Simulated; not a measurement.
## Lattice dynamics of BN (model cell, started as rocksalt type)

Aim: the phonons of BN (model cell, started as rocksalt type) at a cell relaxed beforehand at this level. After the zone centre comes a 6×6×6 q mesh on a 12×12×12 k mesh.

Main program and level: unnamed code; DFT PBEsol, scalar-relativistic, plane waves, PAW; PAW set soft_1.

The structure was built from a prototype and need not be the compound's stable phase.

## Step 1: The structure

Symmetry: Fm-3m, No. 225, cubic system. The conventional cell has a = 3.482 Å, b = 3.482 Å, c = 3.482 Å, α = 90.00°, β = 90.00°, γ = 90.00°. B has 6 N at 1.74 Å nearest. Nearest to N lie 6 B at 1.74 Å. Farther neighbours and most contacts between anions are not listed.

## Step 2: Linear response at the zone centre

The cell comes from relaxations at this level that are not shown. The zone centre comes first: it holds the modes that light can see, as far as symmetry allows. The response to a homogeneous field gives the Born charges and the dielectric tensor, and its change with displacement the Raman tensors.

The input, input.yaml:

```yaml
crystal:
  lattice:
    - [0.0, 1.7411762025, 1.7411762025]
    - [1.7411762025, 0.0, 1.7411762025]
    - [1.7411762025, 1.7411762025, 0.0]
  atoms:
    - { symbol: B, position: [0.0, 0.0, 0.0] }
    - { symbol: "N", position: [0.5, 0.5, 0.5] }
kpoints:
  mp_grid: { grid: [12, 12, 12] }
hamiltonian:
  xc: pbesol
  pseudopotentials: { kind: paw, paw: { folder: soft_1 }, xc_functional: pbe }
scf:
  occupations: { method: fixed }
output:
  eigenvalues: true
phonons:
  method: dfpt
  dielectric: true
  rigid_motions: translations
  raman: true
```

Run with:

```console
$ dft run input.yaml --threads 4 --pin off --max-ram 10240MiB --backend cpu --events-out ev --progress --plain --runs-dir out
```

Numbers of over 12 decimals in the logs are rounded to 6 here.

Log:

```text
Engine: dft, x86_64-unknown-linux-gnu
Pseudopotentials: kind: paw
Pseudopotential: B, paw, valence charge 3, recommended cutoff 420 eV (normal), soft_1/B.paw
Pseudopotential: N, paw, valence charge 5, recommended cutoff 420 eV (normal), soft_1/N.paw
Functional definition: PBEsol
  exchange = pbesol_x
  correlation = pbesol_c
Crystal: 2 atoms, lattice volume = 10.557 Å³
Basis set: ecut = 420 eV, 181 PW (Γ), exchange–correlation on 36×36×36 points (8 copies of the dense FFT grid, shifted against one another)
Bands: 8, of which v1, the nominal top of the filled ones, is band 4 counted from 1 (3 counted from 0)
Symmetry: 48 space group operations
k-points: 163 of 1728 (irreducible under 8 space group operations, time reversal used)
Non-local potential: B, projectors of the file, l = 0: 2, l = 1: 2, l = 2: 1
Non-local potential: N, projectors of the file, l = 0: 2, l = 1: 2, l = 2: 1
PAW form: soft (Blöchl's): semilocal exchange-correlation on the pseudo side does not see the compensation charge
PAW frozen core: B, regenerated for the run's functional, and the local potential with it (the file was generated under x = pbe(κ = 0.804, μ = 0.219515), c = pbe(β = 0.066725))
PAW frozen core: N, regenerated for the run's functional, and the local potential with it (the file was generated under x = pbe(κ = 0.804, μ = 0.219515), c = pbe(β = 0.066725))
PAW one-centre angular grid: B, 110 points (default); XC on 64 Gauss nodes
PAW one-centre angular grid: N, 110 points (default); XC on 64 Gauss nodes
Initial density: superposition of atomic densities (chi_scale 0.1, normalization cell, long waves kept (reshape's long-wave potential 0.00 eV rms))
Initial wavefunctions: pseudopotential atomic-orbital guess
Functional: x = pbesol(κ = 0.804, μ = 0.123457), c = pbesol(β = 0.046)
SCF iter   1: F=—  HF=-530.916108 eV  |F-HF|=—  |Δ(HF+E_count)|=         —  Δρ=1.31e-1  dr2=1.53e0  ethr=3.10e-3  ⟨swp⟩=3.7  Hψ=7429  notcnv=0  defer=300
preconditioner: auto → none  [insulator: Δε(μ)=2.543 eV  Ē_g=19.100 eV  n_scr=0 (ndim 8)  ℏωp=32.3 eV  f_vac=0.000  ε∞_Penn≈3.9]
SCF iter   2: F=—  HF=-530.507721 eV  |F-HF|=—  |Δ(HF+E_count)|=   4.08e-1  Δρ=5.52e-2  dr2=1.75e-1  ethr=3.10e-3  ⟨swp⟩=2.1  Hψ=3806  notcnv=0  defer=54
SCF iter   3: F=—  HF=-530.469616 eV  |F-HF|=—  |Δ(HF+E_count)|=   3.81e-2  Δρ=1.96e-2  dr2=1.37e-2  ethr=2.18e-3  ⟨swp⟩=2.6  Hψ=1977  notcnv=0  defer=318
SCF iter   4: F=—  HF=-530.473176 eV  |F-HF|=—  |Δ(HF+E_count)|=   3.56e-3  Δρ=1.07e-3  dr2=6.62e-5  ethr=1.71e-4  ⟨swp⟩=2.0  Hψ=1666  notcnv=0  defer=322
SCF iter   5: F=—  HF=-530.473182 eV  |F-HF|=—  |Δ(HF+E_count)|=   5.82e-6  Δρ=2.49e-4  dr2=3.17e-6  ethr=8.27e-7  ⟨swp⟩=1.8  Hψ=1619  notcnv=0  defer=104
SCF iter   6: F=—  HF=-530.473180 eV  |F-HF|=—  |Δ(HF+E_count)|=   1.43e-6  Δρ=2.70e-5  dr2=4.31e-8  ethr=3.96e-8  ⟨swp⟩=2.1  Hψ=1937  notcnv=0  defer=1
SCF iter   7: F=—  HF=-530.473181 eV  |F-HF|=—  |Δ(HF+E_count)|=   4.47e-7  Δρ=1.85e-6  dr2=1.59e-10  ethr=5.39e-10  ⟨swp⟩=1.8  Hψ=1600  notcnv=0
SCF iter   8: F=-530.473181 eV  HF=-530.473181 eV  |F-HF|=6.82e-13  |Δ(HF+E_count)|=  1.48e-12  Δρ=2.02e-7  dr2=1.42e-12  ethr=1.25e-12  ⟨swp⟩=5.7  Hψ=5756  notcnv=0
SCF 1 converged in 8 iterations: F = -530.473181 eV  dr2 = 1.42e-12
  greatest PAW one-centre occupation: 0.788 electrons in one spin orbital (limit 2), on the N atom at site 1 (counted from 0), in its partial waves of l = 0
NSCF: frozen V_eff on 35 k-points
DFPT response loops at Γ: preconditioner auto → none (the input reference at scf.mixing.eps_inf says where Resta's filter doesn't serve); β = 0.50; Broyden in place of MSR1
── the response to a field inside a basis, on 18×18×18 k-points: an SCF that follows is theirs, and a resumed run solves both again ──
Bands: 5, of which v1, the nominal top of the filled ones, is band 4 counted from 1 (3 counted from 0)
k-points: 570
Initial density: handed on by an earlier stage of this run
Initial wavefunctions: pseudopotential atomic-orbital guess (no wavefunctions were taken with the density)
Eigensolver: Dense (570 Hₖ)
SCF iter   1: F=—  HF=-530.475382 eV  |F-HF|=—  |Δ(HF+E_count)|=         —  Δρ=5.29e-4  dr2=3.61e-6  ethr=1.00e-1
preconditioner: auto → none  [insulator: Δε(μ)=1.368 eV  Ē_g=13.809 eV  n_scr=0 (ndim 8)  ℏωp=32.3 eV  f_vac=0.000  ε∞_Penn≈6.5]
SCF iter   2: F=—  HF=-530.475385 eV  |F-HF|=—  |Δ(HF+E_count)|=   2.36e-6  Δρ=2.60e-4  dr2=9.50e-7  ethr=4.51e-8
SCF iter   3: F=—  HF=-530.475386 eV  |F-HF|=—  |Δ(HF+E_count)|=   1.06e-6  Δρ=7.16e-5  dr2=3.54e-7  ethr=1.19e-8
SCF iter   4: F=—  HF=-530.475386 eV  |F-HF|=—  |Δ(HF+E_count)|=   9.17e-8  Δρ=8.29e-6  dr2=2.08e-9  ethr=4.43e-9
SCF iter   5: F=-530.475386 eV  HF=-530.475386 eV  |F-HF|=2.27e-12  |Δ(HF+E_count)|=  5.27e-10  Δρ=3.83e-7  dr2=4.37e-12  ethr=2.60e-11
SCF 1 converged in 5 iterations: F = -530.475386 eV  dr2 = 4.37e-12
  greatest PAW one-centre occupation: 0.787 electrons in one spin orbital (limit 2), on the N atom at site 1 (counted from 0), in its partial waves of l = 0
DFPT response loops at Γ: mixed as the last ones told, above
DFPT response loops at Γ: mixed as the last ones told, above
SCF converged after 8 iterations
Free energy (F): -530.473181 eV
Harris-Foulkes:  -530.473181 eV  (|F-HF|=6.82e-13)
Internal energy: -530.473181 eV  (E = F + TS)
E sigma→0 (E₀):  -530.473181 eV
Fermi energy:    14.751726 eV
--- Per-component energies (eV) ---
  E_band       = 47.283131
  E_kinetic    = 181.478388
  E_local      = -108.812233  (includes V_loc(G=0)·N_el)
  E_nonlocal   = 42.256398
  E_hartree    = 34.983919
  E_xc         = -92.366878
  E_vxc        = -114.763340  (∫ρ·V_xc dr)
  E_paw        = -198.169731  (= ΣΔE_a)
  E_vpaw       = -22.844823  (= ΣTr[D̂ρ^β])
  E_aug_tail   = 0.000912  (compensation charges beyond the density's cutoff)
  E_ewald      = -389.886764
  E_core_change = 0.042810  (= ΣΔE_core)
  E_smearing   = -0.000000  (= −TS)
  E_closure    = 0.000000  (closes the sum)
  Σ components = -530.473181   (vs F -530.473181, Δ=0.00e0)
--- Band table (eV; the first three rows and the last of 163) ---
  k-point 0: bands = ["-7.9461", "13.8130", "13.8130", "13.8130", "24.1389", "26.8412", "26.8412", "26.8412"]
  k-point 1: bands = ["-7.7487", "12.9671", "13.7961", "13.7961", "24.3449", "26.1661", "26.1661", "26.7163"]
  k-point 2: bands = ["-7.1615", "10.8646", "13.7698", "13.7698", "24.2049", "24.6128", "24.6128", "26.9083"]
  k-point 162: bands = ["0.4063", "5.0465", "5.0465", "7.6743", "21.9492", "22.5741", "29.1623", "29.1623"]
--- Phonons (Γ-DFPT): 2 representative perturbations + reference, on 163 of 1728 k-points (Σ response iterations 6) ---
  k mesh reduced under 8 symmetry operations, with k and −k counted as one. Each operation leaves every solved perturbation unchanged. A smaller set is not considered because the run solves the response to a homogeneous field
  ASR residual: 5.275e-5 → 0.000e0 eV/Å²; symmetrization residual: 2.636e-7 eV/Å²
  ASR residual per site (eV/Å²): 1.28e-5 5.28e-5
  Γ frequencies (cm⁻¹): -685.64 -685.64 -685.64 0.00 0.00 0.00
  ε∞ (high-frequency dielectric tensor):
        8.565195     0.000000     0.000000
        0.000000     8.565195    -0.000000
        0.000000    -0.000000     8.565195
  softest optical mode at Γ: -685.64 cm⁻¹; the repairs (sum rule, projections) moved no ω² at Γ by more than (1.03 cm⁻¹)²
  Born effective charges Z* (e; rows j = field, columns β = displacement):
    site 0:
         3.84124   -0.00000    0.00000
        -0.00000    3.84124   -0.00000
        -0.00000    0.00000    3.84124
    site 1:
        -3.84124    0.00000   -0.00000
         0.00000   -3.84124    0.00000
         0.00000   -0.00000   -3.84124
  Z* charge neutrality: 7.779e-4 e pre-enforcement
  solved inside a basis spanned on kpoints, on 18×18×18 k-points transformed towards the longest dipole: ε∞ is read to err by 2.3e-2, Z* by 1.3e-2 e (field_mesh: kpoints solves on kpoints); Z* is corrected for what the basis lacks
  Raman tensors (in the event stream and the table raman_tensors.tsv): an entry may err by 1.3e-4 Å², one of the second-order susceptibility by 1.8e-20 pm/V (basis, points and sum rule); their sum over the sites missed zero by 1.809e-22 Å² ahead of its enforcement
  optical modes at Γ without the LO–TO term, one row a degenerate level:
      ω (cm⁻¹)  modes    IR ((D/Å)²/amu)  static Raman (Å⁴/amu)  depolarisation
       -685.64      3           167.3801                 0.0000               —
  optical modes at Γ + LO–TO along q̂ = [1.0000, 0.0000, 0.0000]:
      ω (cm⁻¹)  modes    IR ((D/Å)²/amu)  static Raman (Å⁴/amu)  depolarisation
       -685.64      2           111.5867                 0.0000               —
        919.72      1            55.7934                 0.0000               —
  optical modes at Γ + LO–TO along q̂ = [0.0000, 1.0000, 0.0000]:
      ω (cm⁻¹)  modes    IR ((D/Å)²/amu)  static Raman (Å⁴/amu)  depolarisation
       -685.64      2           111.5867                 0.0000               —
        919.72      1            55.7934                 0.0000               —
  optical modes at Γ + LO–TO along q̂ = [0.0000, 0.0000, 1.0000]:
      ω (cm⁻¹)  modes    IR ((D/Å)²/amu)  static Raman (Å⁴/amu)  depolarisation
       -685.64      2           111.5867                 0.0000               —
        919.72      1            55.7934                 0.0000               —
```

The job ended after 58 s (4 threads of Intel Xeon Platinum 8375C at 2.90GHz (Ice Lake), shared host; peak memory 1.2 GiB).

This step gave:

```yaml
gap_on_the_k_mesh: 1.282 eV
volume_per_atom: 5.279 Å³
sum_rule_residual_before_enforcement: 5.28e-5 eV/Å²
miss_of_the_charge_sum_rule: 7.78e-4 e
estimated_error_of_the_dielectric_tensor: 0.02299
estimated_error_of_the_born_charges: 0.01252 e
point_group: m-3m
highest_optical_mode_at_the_zone_centre_no_lo_to_term: -685.6 cm⁻¹
lowest_optical_zone_centre_mode: -685.6 cm⁻¹
mean_high_frequency_dielectric_constant: 8.565
largest_born_charge_third_of_the_trace: 3.841 e
top_of_the_zone_centre_spectrum_with_the_field: 919.7 cm⁻¹
```

Without the LO-TO term. Patterns of degenerate modes are one choice out of their space. The modes at Γ (shares of kinetic energy by element, %) (negative means imaginary):

```
mode  frequency (cm⁻¹)  symmetry  B %  N %
   1            -685.6       T1u   56   44
   2            -685.6       T1u   56   44
   3            -685.6       T1u   56   44
   4               0.0  acoustic   44   56
   5               0.0  acoustic   44   56
   6               0.0  acoustic   44   56
```

Displacements in mode 3 (-685.6 cm⁻¹), the largest set to 1:
```
B1   0.00  0.00  1.00
N2   0.00  0.00 -0.77
```

Optical modes at the zone centre, without and with the macroscopic field of the longitudinal modes; each column is sorted by frequency, so a row need not hold one and the same mode. Modes with and without the field, by row:

```
rank among optical modes  no field (cm⁻¹)  q along (1, 0, 0) (cm⁻¹)
                       1           -685.6                    -685.6
                       2           -685.6                    -685.6
                       3           -685.6                     919.7
```

Born charge (rows field, columns displacement) (e), principal values of the symmetric part by kind of site:

```
atom  atoms with these values    low  middle   high   mean
  B1                        1   3.84    3.84   3.84   3.84
  N2                        1  -3.84   -3.84  -3.84  -3.84
```

In full for N2:

```
-3.84  0.00  0.00
 0.00 -3.84  0.00
 0.00  0.00 -3.84
```

High-frequency dielectric tensor:

```
8.57 0.00 0.00
0.00 8.57 0.00
0.00 0.00 8.57
```

Before it was imposed, the acoustic sum rule was missed by 5.3e-5 eV/Å² and the charge sum rule by 7.8e-4 e. Small misses are needed for a sound result but don't prove that mesh and cutoff are converged. The lowest optical mode is imaginary, 685.6i cm⁻¹, so the energy falls along it.

(Continued in part 2 of 2.)

[Logs are printed without paths, hosts, clocks, repeated set-up lines and the standing remarks that a program may print on its own settings, such as how far it seeks lower states.]

[Hosts, paths, dates, database ids (printed as entryN), source tags and the programs' standing remarks are cut or masked in the printed files.]
